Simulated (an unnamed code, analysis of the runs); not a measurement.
# linear Pd-S chain: one bond drawn out, part 2 of 4

Aim: how does the conductance of a linear Pd-S chain fall as one bond is opened?

unnamed code; DFT PBE, plane waves, PAW; relaxation of a chain's period (the session's first sound run).

So far. Step 2 (Relaxation of atoms and period): The cell's length comes to 4.289 Å with no moment.

### Step 3. The perfect wire

This step: DFT PBE, plane waves, PAW; channels and complex bands of a perfect chain (unnamed code).

At the relaxed period the Bloch states of the perfect chain are found at each energy: those that move forward count the open channels, and those that decay describe how a disturbance dies away inside the wire itself. An energy step of 0.035 eV is under the 0.039 eV that the program asks for its thermal average at 300 K.

Input file input.yaml:

```yaml
crystal:
  lattice:
    - [7.5, 0.0, 0.0]
    - [0.0, 7.5, 0.0]
    - [0.0, 0.0, 4.2887640166]
  atoms:
    - { symbol: Pd, position: [0.5, 0.5, 0.0] }
    - { symbol: S, position: [0.5, 0.5, 0.5] }
kpoints:
  mp_grid: { grid: [1, 1, 19] }
scf:
  occupations: { method: fermi_dirac, width: 0.05 }
hamiltonian:
  xc: pbe
output:
  transmission:
    e_range: [-2, 2]
    de: 0.035
    kmesh: [1, 1]
    reduced_basis: true
    leads: [[0, 0]]
```

Command:

```
> dft run input.yaml --threads 4 --pin off --max-ram 8192MiB --backend cpu --events-out ev --progress --plain --runs-dir out
```

Numbers of over 12 decimals in the logs are rounded to 6 here.

Log:

```text
[...]
Crystal: 2 atoms, lattice volume = 241.243 Å³
Basis set: ecut = 420 eV, 4679 PW (Γ)
Bands: 16, of which v1, the nominal top of the filled ones, is band 12 counted from 1 (11 counted from 0)
Symmetry: 16 space group operations
[...]
k-points: 10 of 19
[...]
SCF iter   1: F=—  HF=-7873.514155 eV  |F-HF|=—  |Δ(HF+E_count)|=         —  Δρ=4.19e-3  dr2=3.28e-2  ethr=1.77e-3  ⟨swp⟩=5.7  Hψ=927  notcnv=0
[...]
SCF iter   7: F=-7873.518903 eV  HF=-7873.518903 eV  |F-HF|=4.01e-8  |Δ(HF+E_count)|=   1.29e-7  Δρ=4.01e-6  dr2=6.21e-8  ethr=4.17e-10  ⟨swp⟩=5.3  Hψ=523  notcnv=0
SCF 1 converged in 7 iterations: F = -7873.518903 eV  dr2 = 6.21e-8
[...]
transmission: 6 of 36 steps passed
transmission: 12 of 36 steps passed
[...]
transmission: 36 of 36 steps passed
SCF converged after 7 iterations
Free energy (F): -7873.518903 eV
[...]
Internal energy: -7873.487214 eV  (E = F + TS)
E sigma→0 (E₀):  -7873.503059 eV
Entropy (-TS):   -0.031689 eV (-15.845 meV/atom)
Fermi energy:    -3.553709 eV
[...]
--- Band table (eV; the first three rows and the last of 10) ---
  k-point 0: bands = [... 8 lower, -5.2399, -5.1840, -5.1840, -4.8017, -4.7992, 0.1960, 2.4603, 3.1216]
  k-point 1: bands = [... 8 lower, -5.0330, -5.0330, -4.9081, -4.8008, -4.7983, 0.2950, 2.5032, 3.1419]
  k-point 2: bands = [... 8 lower, -4.7981, -4.7957, -4.7202, -4.7202, -4.5291, 0.5700, 2.6398, 3.1331]
  k-point 9: bands = [... 8 lower, -4.7676, -4.7660, -3.5853, -2.4661, -2.4661, 1.9581, 1.9581, 2.9032]
--- Transmission ---
  basis      : 497 plane waves across, 6 finite elements along
  points     : 1, standing for a mesh of 1 x 1
  filling    : by the input's occupations and mesh, since the crystals that have channels conduct as metals do. If one of these is a semiconductor, that mesh has misplaced its level
  energies   : 115 from -2.000000 to 1.990000 eV about the Fermi level, 0.035000 eV apart; the leads are filled to 0.000000 eV, and channels, transmission and decay are at -0.005000 eV
  crystal 0  : Pd1S1, at the sites [0, 0], period 4.2888 Å: whole cells are its period
    offset         : up to 0.0000 Å between an atom of the period and one for which it stands
    filled         : 15.2 meV over the level at which it is neutral
    channels       : 2.000000e0 a spin
    conductance    : 3.0946e14 S/m² at 300 K; may be off by some 0.0 % by where its bands' edges are placed, 5.5 % from the distance to neutral
```

Run time: 7.1 s. Hardware: 4 threads of Intel Xeon Platinum 8488C (Sapphire Rapids), shared host; peak memory 0.55 GiB; 25 s of CPU time.

Numbers from this step:

```yaml
energy_at_zero_smearing: -7873.5031 eV
channels_at_the_energy_nearest_the_fermi_level_one_spin: 2
conductance_of_the_lead_as_this_run_defines_it: 2.247 G₀
band_gap: 0 eV
```

Table of open channels of the lead, one spin by energy, zero at the Fermi level:

```csv
energy (eV),"open channels of the lead, one spin"
-2.00,0
-1.90,0
-1.79,0
-1.69,1
-1.58,3
-1.48,3
-1.37,3
-1.23,5
-1.12,3
-1.02,3
-0.92,3
-0.81,3
-0.70,3
-0.60,3
-0.49,3
-0.39,3
-0.28,3
-0.18,3
-0.07,3
-0.01,2
0.07,2
0.17,2
0.28,2
0.38,2
0.48,2
0.59,2
0.69,2
0.80,2
0.91,2
1.01,2
1.11,0
1.22,0
1.36,0
1.47,0
1.57,0
1.68,0
1.78,0
1.89,0
1.99,0
```

The slowest values at each energy, most degenerate partners merged, listed up to 1.5 1/Å. Im kz of the slowest decaying states against energy, zero at the Fermi level:

```csv
energy (eV),decay 1 (Å⁻¹),decay 2 (Å⁻¹),decay 3 (Å⁻¹),decay 4 (Å⁻¹)
-2.0000,0.0219,0.0794,1.06,1.08
-1.7550,0.0217,0.0592,0.982,0.992
-1.5100,0.824,0.833,0.978,1.46
-1.2650,0.306,0.329,0.930,1.44
-0.9850,0.771,0.774,0.870,1.41
-0.7400,0.810,0.922,0.924,1.39
-0.4950,0.743,1.00,1.01,1.36
-0.2500,0.667,1.06,1.06,1.34
-0.0050,0.106,0.587,1.10,1.10
0.2400,0.359,0.513,1.13,1.13
0.4850,0.455,0.488,1.16,1.16
0.7650,0.407,0.581,1.18,1.18
1.0100,0.377,0.637,1.19,1.20
1.2550,0.106,0.353,0.677,1.16
1.5000,0.167,0.332,0.707,1.13
1.7450,0.204,0.312,0.730,1.10
```

By hand: the program gives 3.0946 × 10^14 S/m² over the cell's cross-section of 56.25 Å² = 5.625 × 10^-19 m², so one cell conducts 1.741 × 10^-4 S. Divided by G0 = 2e²/h = 7.748 × 10^-5 S this is 2.25 G0, a resistance of 5.74 kΩ.

At the computed energy nearest the Fermi level there are 2 channels a spin, and the thermal average gives 2.25 G₀.

### Step 4. The open system, stretch of the bond -0.2 Å

This step: DFT PBE, plane waves, PAW; transmission of a junction in a chain (unnamed code).

System of this step: linear Pd-S chain. The cell holds 12 atoms: 6 Pd and 6 S. Its edges and angles: a = 7.500 Å, b = 7.500 Å, c = 25.533 Å, α = 90.0°, β = 90.0°, γ = 90.0°. Vacuum lies along a and b. The structure's axis is c.

The cell is now read as a scatterer between two semi-infinite leads, named by two sites one period apart. The scattering states in its self-consistent potential are matched to the leads' states at each energy. One point across is taken, as for a wire in vacuum.

Input file input.yaml:

```yaml
crystal:
  lattice:
    - [7.5, 0.0, 0.0]
    - [0.0, 7.5, 0.0]
    - [0.0, 0.0, 25.5325840998]
  atoms:
    - { symbol: Pd, position: [0.5, 0.5, 0.0] }
    - { symbol: S, position: [0.5, 0.5, 0.083986094] }
    - { symbol: Pd, position: [0.5, 0.5, 0.167972188] }
    - { symbol: S, position: [0.5, 0.5, 0.251958282] }
    - { symbol: Pd, position: [0.5, 0.5, 0.335944376] }
    - { symbol: S, position: [0.5, 0.5, 0.41993047] }
    - { symbol: Pd, position: [0.5, 0.5, 0.496083436] }
    - { symbol: S, position: [0.5, 0.5, 0.58006953] }
    - { symbol: Pd, position: [0.5, 0.5, 0.664055624] }
    - { symbol: S, position: [0.5, 0.5, 0.748041718] }
    - { symbol: Pd, position: [0.5, 0.5, 0.832027812] }
    - { symbol: S, position: [0.5, 0.5, 0.916013906] }
kpoints:
  mp_grid: { grid: [1, 1, 5] }
scf:
  occupations: { method: fermi_dirac, width: 0.05 }
hamiltonian:
  xc: pbe
output:
  transmission:
    e_range: [-2, 2]
    de: 0.035
    kmesh: [1, 1]
    reduced_basis: true
    leads: [[10, 0]]
  dos: { projected: true, e_range: [-4, 3] }
  write_potential: true
  write_density: true
  volumetric_format: npy
```

Log:

```text
[...]
Crystal: 12 atoms, lattice volume = 1436.208 Å³
Basis set: ecut = 420 eV, 28061 PW (Γ)
Bands: 87, of which v1, the nominal top of the filled ones, is band 72 counted from 1 (71 counted from 0)
Symmetry: 8 space group operations
[...]
k-points: 3 of 5 (time reversal used)
[...]
SCF iter   1: F=—  HF=-47240.742881 eV  |F-HF|=—  |Δ(HF+E_count)|=         —  Δρ=5.14e-3  dr2=1.43e0  ethr=1.77e-3  ⟨swp⟩=15.3  Hψ=1373  notcnv=0  defer=2
[...]
SCF iter  11: F=-47240.728366 eV  HF=-47240.728366 eV  |F-HF|=4.64e-8  |Δ(HF+E_count)|=   2.91e-9  Δρ=1.27e-6  dr2=4.58e-8  ethr=6.94e-11  ⟨swp⟩=43.0  Hψ=928  notcnv=0
SCF 1 converged in 11 iterations: F = -47240.728366 eV  dr2 = 4.58e-8
[...]
transmission: 33 of 198 steps passed
transmission: 66 of 198 steps passed
[...]
transmission: 198 of 198 steps passed
WARN: The output density's exchange-correlation potential varies sharply where the density is thin. Do not read a vacuum level from v_tot or v_xc, or from such a field of the output density. On a cell that repeats whose density bears no net charge and no dipole along the vacuum's axis use v_es (v_loc + v_h of the components); under efield.dipole_correction with no amplitude use v_es + v_field, which holds any externa [...]
SCF converged after 11 iterations
Free energy (F): -47240.728366 eV
[...]
Internal energy: -47240.569281 eV  (E = F + TS)
E sigma→0 (E₀):  -47240.648824 eV
Entropy (-TS):   -0.159084 eV (-13.257 meV/atom)
Fermi energy:    -3.523916 eV
[...]
--- Band table (eV) ---
  k-point 0: bands = [... 68 lower, -4.1203, -3.7132, -3.6721, -3.5619, -3.0819, -3.0819, -3.0061, -3.0061, ... 11 higher]
  k-point 1: bands = [... 68 lower, -4.0314, -3.7541, -3.6422, -3.5667, -3.2800, -3.2800, -2.8295, -2.8295, ... 11 higher]
  k-point 2: bands = [... 68 lower, -3.7814, -3.7814, -3.6093, -3.5805, -3.5225, -3.5225, -2.6575, -2.6575, ... 11 higher]
--- Transmission ---
  basis      : 497 plane waves across, 33 finite elements along
  points     : 1, standing for a mesh of 1 x 1
[...]
crystal 0  : S1Pd1, at the sites [10, 0], period 4.2888 Å, over 25.73 Å; its Hamiltonian steps by up to 23.1 meV
[...]
filled         : 16.1 meV over the level at which it is neutral
    channels       : 2.000000e0 a spin
[...]
junction   : crystal 0 to crystal 0, 1.77 to 23.01 Å
    transmission   : 1.958427e0 a spin
    error estimate : 1.071635e-4 a spin from the reduction of the transverse basis, at the most 2.769387e-3 at -1.265000 eV
    conductance    : 2.9187e14 S/m² at 300 K (2.9257e14 on every other energy)
    error estimate : 0.2 % from the energy spacing and 0.0 % from band edges of the leads and from resonances (wavevectors taken as independent; lower de), 0.0 % from the reduction of the transverse basis, 12.1 % from the steps of its leads' Hamiltonians or their offsets (lay more layers), 4.5 % from the distance to neutral
    resistance     : 1.9614e-4 Ω µm² beyond half of each lead's own
```

Run time: 34 s. Hardware: 4 threads; peak memory 2 GiB; 2.1 min of CPU time.

This step gave:

```
energy at zero smearing                                      : -47240.6488 eV
transmission at the energy nearest the Fermi level, one spin : 1.958
step of the lead's Hamiltonian                               : 23.1 meV
conductance of the lead as this run defines it               : 2.248 G₀
conductance of the junction                                  : 2.119 G₀
```

Transmission, one spin against energy, zero at the Fermi level:

energy (eV), transmission, one spin and a bar:
```
   -2.000       0.00 
   -1.790       0.00 
   -1.615       2.33 #########################
   -1.405       2.72 #############################
   -1.195       2.73 #############################
   -0.985       2.71 #############################
   -0.810       2.69 ############################
   -0.600       2.66 ############################
   -0.390       2.63 ############################
   -0.215       2.69 ############################
   -0.075       2.85 ##############################
   -0.005       1.96 #####################
    0.205       1.95 #####################
    0.415       1.92 ####################
    0.590       1.88 ####################
    0.800       1.80 ###################
    1.010       1.53 ################
    1.185       0.00 
    1.395       0.00 
    1.605       0.00 
    1.815       0.00
```

Open channels of the lead, one spin against energy, zero at the Fermi level:

```csv
energy (eV),"open channels of the lead, one spin"
-1.685,0
-1.615,3
-1.510,3
-1.405,3
-1.300,3
-1.195,3
-1.090,3
-0.985,3
-0.915,3
-0.810,3
-0.705,3
-0.600,3
-0.495,3
-0.390,3
-0.285,3
-0.215,3
-0.110,3
-0.005,2
0.100,2
0.205,2
0.310,2
0.415,2
0.485,2
0.590,2
0.695,2
0.800,2
0.905,2
1.010,2
1.115,0
```

Projected DOS an atom over height of the atomic layer and energy from the Fermi level. Layers: Pd S Pd S Pd S Pd S Pd S Pd S (hydrogen named only where alone); broadened by a Gaussian of 0.15 eV, since few k-points sample the long cell.

Values in states/eV, 22 rows by 12 columns, each cell a mean:
```
0.1 0.2 0.1 0.3 0.2 0.4 0.2 0.3 0.2 0.2 0.1 0.2
0.5 0.8 0.5 1.1 0.7 1.5 0.8 1.3 0.6 0.9 0.5 0.8
0.7 1.1 0.6 1.0 0.6 1.2 0.6 1.0 0.6 1.0 0.6 1.3
0.7 1.0 0.4 0.6 0.4 0.8 0.4 0.7 0.4 0.8 0.5 1.2
0.4 0.8 0.5 0.9 0.4 0.6 0.3 0.6 0.5 0.9 0.5 0.7
0.8 1.1 1.0 1.2 0.9 1.0 0.7 0.8 0.9 1.3 1.0 0.9
1.5 1.4 1.4 1.4 1.6 1.5 1.1 1.2 1.7 1.5 1.4 1.4
1.2 1.1 1.3 1.4 1.0 1.3 1.0 1.2 1.4 1.2 1.0 1.5
0.8 0.9 0.9 1.3 0.6 1.0 0.8 1.0 1.0 1.0 0.8 1.2
1.8 1.3 1.5 1.2 1.7 0.8 0.6 1.2 2.8 0.8 1.6 0.9
8.4 1.4 8.3 1.2 8.5 0.9 1.2 1.2 9.6 0.9 7.5 1.0
6.9 1.3 7.1 1.2 7.1 1.1 7.1 1.7 4.8 1.5 8.1 1.4
1.0 1.2 1.1 1.1 1.1 1.1 8.1 1.8 0.5 1.6 1.3 1.4
0.1 0.4 0.1 0.3 0.2 0.3 1.1 0.5 0.1 0.4 0.1 0.4
0.3 0.3 0.3 0.3 0.3 0.2 0.1 0.4 0.2 0.3 0.2 0.3
1.6 0.4 1.7 0.4 1.5 0.4 0.6 0.7 1.0 0.5 1.3 0.5
1.7 0.6 1.8 0.5 2.1 0.4 0.7 0.9 1.5 0.6 1.8 0.6
1.1 0.9 1.1 0.7 2.0 0.4 0.7 0.9 1.9 0.5 1.7 0.8
1.8 0.9 1.1 1.3 1.9 0.4 0.6 0.9 2.3 0.9 1.0 1.0
1.8 1.3 2.3 1.6 1.7 0.4 0.6 0.8 2.4 1.6 2.0 1.1
2.4 1.8 2.7 1.3 1.0 0.3 0.3 0.6 1.6 1.6 2.9 1.6
1.3 0.9 0.9 0.4 0.3 0.1 0.1 0.3 0.5 0.6 1.2 0.8
```
Columns: height of the atomic layer (Å) from 0 to 23.4; rows upwards: energy from the Fermi level (eV) from -3.98 to 1.47.

By hand: the program gives 2.9187 × 10^14 S/m² over the cell's cross-section of 56.25 Å² = 5.625 × 10^-19 m², so one cell conducts 1.642 × 10^-4 S. Divided by G0 = 2e²/h = 7.748 × 10^-5 S this is 2.12 G0, a resistance of 6.09 kΩ.

The conductance is 2.12 G₀, with 2 channels a spin open in the lead. The lead alone conducts 2.25 G₀, not 2, since a band edge lies within the thermal window. The lead's Hamiltonian steps by 23.1 meV, which the program lets pass, though it counts in the error estimate. The largest term of the program's error estimate is 12 %.

### Step 5. The open system, stretch of the bond 0.3 Å

The bond is now opened by 0.3 Å, the other bonds kept.

The cell differs from the one that the last finished run ended in (c 25.533 → 26.033 Å).

input.yaml, the sections that differ from step 4:

```yaml
crystal:
  lattice:
    - [7.5, 0.0, 0.0]
    - [0.0, 7.5, 0.0]
    - [0.0, 0.0, 26.0325840998]
  atoms:
    - { symbol: Pd, position: [0.5, 0.5, 0.0] }
    - { symbol: S, position: [0.5, 0.5, 0.082372998] }
    - { symbol: Pd, position: [0.5, 0.5, 0.164745997] }
    - { symbol: S, position: [0.5, 0.5, 0.247118995] }
    - { symbol: Pd, position: [0.5, 0.5, 0.329491994] }
    - { symbol: S, position: [0.5, 0.5, 0.411864992] }
    - { symbol: Pd, position: [0.5, 0.5, 0.50576201] }
    - { symbol: S, position: [0.5, 0.5, 0.588135008] }
    - { symbol: Pd, position: [0.5, 0.5, 0.670508006] }
    - { symbol: S, position: [0.5, 0.5, 0.752881005] }
    - { symbol: Pd, position: [0.5, 0.5, 0.835254003] }
    - { symbol: S, position: [0.5, 0.5, 0.917627002] }
# kpoints, scf, hamiltonian, output: as in step 4
```

Log:

```text
[...]
Crystal: 12 atoms, lattice volume = 1464.333 Å³
Basis set: ecut = 420 eV, 28663 PW (Γ)
Bands: 87, of which v1, the nominal top of the filled ones, is band 72 counted from 1 (71 counted from 0)
Symmetry: 8 space group operations
[...]
k-points: 3 of 5 (time reversal used)
[...]
SCF iter   1: F=—  HF=-47240.789247 eV  |F-HF|=—  |Δ(HF+E_count)|=         —  Δρ=5.55e-3  dr2=2.06e0  ethr=1.77e-3  ⟨swp⟩=15.3  Hψ=1292  notcnv=0
[...]
SCF iter  11: F=-47240.755417 eV  HF=-47240.755417 eV  |F-HF|=9.76e-8  |Δ(HF+E_count)|=   1.80e-8  Δρ=1.63e-6  dr2=8.89e-8  ethr=6.94e-11  ⟨swp⟩=34.0  Hψ=898  notcnv=0
SCF 1 converged in 11 iterations: F = -47240.755417 eV  dr2 = 8.89e-8
[...]
transmission: 33 of 198 steps passed
transmission: 66 of 198 steps passed
[...]
transmission: 198 of 198 steps passed
[...]
SCF converged after 11 iterations
Free energy (F): -47240.755417 eV
[...]
Internal energy: -47240.589441 eV  (E = F + TS)
E sigma→0 (E₀):  -47240.672429 eV
Entropy (-TS):   -0.165977 eV (-13.831 meV/atom)
Fermi energy:    -3.571759 eV
[...]
--- Band table (eV) ---
  k-point 0: bands = [... 68 lower, -4.1469, -3.7474, -3.7165, -3.6079, -3.2035, -3.2035, -3.0841, -3.0841, ... 11 higher]
  k-point 1: bands = [... 68 lower, -4.0443, -3.7902, -3.6846, -3.6126, -3.3618, -3.3618, -2.9465, -2.9465, ... 11 higher]
  k-point 2: bands = [... 68 lower, -3.8249, -3.8249, -3.6516, -3.6266, -3.5741, -3.5741, -2.8010, -2.8010, ... 11 higher]
--- Transmission ---
  basis      : 497 plane waves across, 33 finite elements along
  points     : 1, standing for a mesh of 1 x 1
[...]
filled         : 34.7 meV over the level at which it is neutral
    channels       : 2.000000e0 a spin
[...]
junction   : crystal 0 to crystal 0, 1.77 to 23.51 Å
    transmission   : 1.852030e0 a spin
[...]
conductance    : 2.7236e14 S/m² at 300 K (2.7372e14 on every other energy)
[...]
resistance     : 2.8632e-4 Ω µm² beyond half of each lead's own
```

It took 28 s on 4 threads; peak memory 2 GiB.

This step gave:

```
energy at zero smearing                                      : -47240.6724 eV
transmission at the energy nearest the Fermi level, one spin : 1.852
step of the lead's Hamiltonian                               : 28.9 meV
conductance of the lead as this run defines it               : 2.144 G₀
conductance of the junction                                  : 1.977 G₀
```

The transmission, one spin by energy, zero at the Fermi level:

energy (eV), transmission, one spin and a bar:
```
   -2.000       0.00 
   -1.790       0.00 
   -1.615       1.56 #################
   -1.405       2.26 ########################
   -1.195       2.37 #########################
   -0.985       2.41 ##########################
   -0.810       2.43 ##########################
   -0.600       2.47 ##########################
   -0.390       2.52 ###########################
   -0.215       2.62 ############################
   -0.075       2.80 ##############################
   -0.005       1.85 ####################
    0.205       1.83 ####################
    0.415       1.75 ###################
    0.590       1.65 ##################
    0.800       1.49 ################
    1.010       1.13 ############
    1.185       0.00 
    1.395       0.00 
    1.605       0.00 
    1.815       0.00
```

Projected DOS an atom over height of the atomic layer and energy from the Fermi level. Layers: Pd S Pd S Pd S Pd S Pd S Pd S (hydrogen named only where alone); broadened by a Gaussian of 0.15 eV, since few k-points sample the long cell.

Ten even steps from '0' (0.0 states/eV) to '9' (9.8 states/eV), each cell a mean:
```
000000000000
010000000001
010100010101
000101010100
000000000000
110001110001
111111111111
111111110111
010001110100
102111700111
708181805191
816161109161
110101002001
000000000000
000000101000
100000301010
102010100010
101010100010
111021110021
201120012111
212120013121
101000001010
```
Columns: height of the atomic layer (Å) from 0 to 23.9 (not evenly spaced); rows upwards: energy from the Fermi level (eV) from -3.98 to 1.47.

The conductance is 1.98 G₀, with 2 channels a spin open in the lead. The conductance is 0.93 times that of the last run that gave one. The lead's Hamiltonian steps by 28.9 meV, which the program calls too much for a lead. The largest term of the program's error estimate is 11 %.

### Step 6. Conductance and thermopower from T(E)

This step: Landauer integrals over the computed T(E), interpolated linearly between its energies (analysis of the runs above).

Conductance and thermopower are moments of T(E) over the thermal window; sliding the window along E stands for a gate that leaves T(E) rigid.

Numbers from this step:

- conductance at 300 K, interpolated from T(E): 1.948 G₀
- thermopower at 300 K: 13.45 μV/K
- Lorenz number over L0: 1.105

T(E) held rigid; rough near sharp steps of T(E). The conductance at 300 K by shift of the leads' level:

```csv
shift of the leads' level (eV),conductance at 300 K (G₀)
-1.65,1.02
-1.50,2.09
-1.40,2.26
-1.25,2.35
-1.10,2.39
-1.00,2.40
-0.85,2.43
-0.70,2.45
-0.60,2.47
-0.45,2.50
-0.30,2.55
-0.20,2.64
-0.05,2.25
0.10,1.85
0.20,1.83
0.35,1.78
0.50,1.70
0.60,1.64
0.75,1.53
0.90,1.37
1.00,1.05
1.15,0.0329
```

T(E) held rigid; rough near sharp steps of T(E). The thermopower at 300 K by shift of the leads' level:

```csv
shift of the leads' level (eV),thermopower at 300 K (μV/K)
-1.65,-76.9
-1.55,-20.2
-1.50,-10.0
-1.40,-3.42
-1.35,-2.28
-1.25,-1.18
-1.20,-0.893
-1.10,-0.575
-1.05,-0.497
-0.95,-0.440
-0.90,-0.448
-0.80,-0.507
-0.75,-0.549
-0.65,-0.623
-0.60,-0.638
-0.50,-0.604
-0.45,-0.595
-0.35,-0.999
-0.30,-1.66
-0.20,-2.65
-0.15,0.599
-0.05,23.2
0.00,13.5
0.10,1.21
0.15,0.830
0.25,1.18
0.30,1.43
0.40,1.96
0.45,2.22
0.55,2.74
0.60,2.99
0.70,3.53
0.75,3.92
0.85,5.92
0.90,9.22
1.00,43.6
1.05,107
1.15,379
```

The two levels move by half the bias each and T(E) is held rigid. The current from the zero-bias T(E) by bias:

```csv
bias (V),current from the zero-bias T(E) (μA)
0.000,0
0.100,15.4
0.200,32.1
0.300,49.5
0.400,66.9
0.500,84.1
0.600,101
0.700,118
0.800,134
0.900,151
1.000,167
1.100,183
1.200,199
1.300,215
1.400,231
1.500,246
1.600,262
1.700,277
1.800,292
1.900,306
2.000,320
```

By hand, Mott's formula: S = −(π²k²T/3e) d ln T/dE, and π²k²T/3e = 7.33 μV/K × eV at 300 K. The computed T is 2.80 at -0.075 eV and 1.85 at +0.065 eV, so d ln T/dE ≈ -2.97 per eV and S ≈ 21.8 μV/K, against 13.5 from the integrals. The two differ since ln T is not straight over the thermal window.

The thermopower is 13.5 μV/K. The Lorenz ratio is 1.11, where the Wiedemann-Franz law gives 1. Moving the level by up to 0.1 eV either way gives 1.2 to 23 μV/K.

(Continued in part 3 of 4.)

[Logs are printed without paths, hosts, clocks, repeated set-up lines and the standing remarks that a program may print on its own settings, such as how far it seeks lower states.]

[Hosts, paths, dates, database ids (printed as entryN), source tags and the programs' standing remarks are cut or masked in the printed files.]
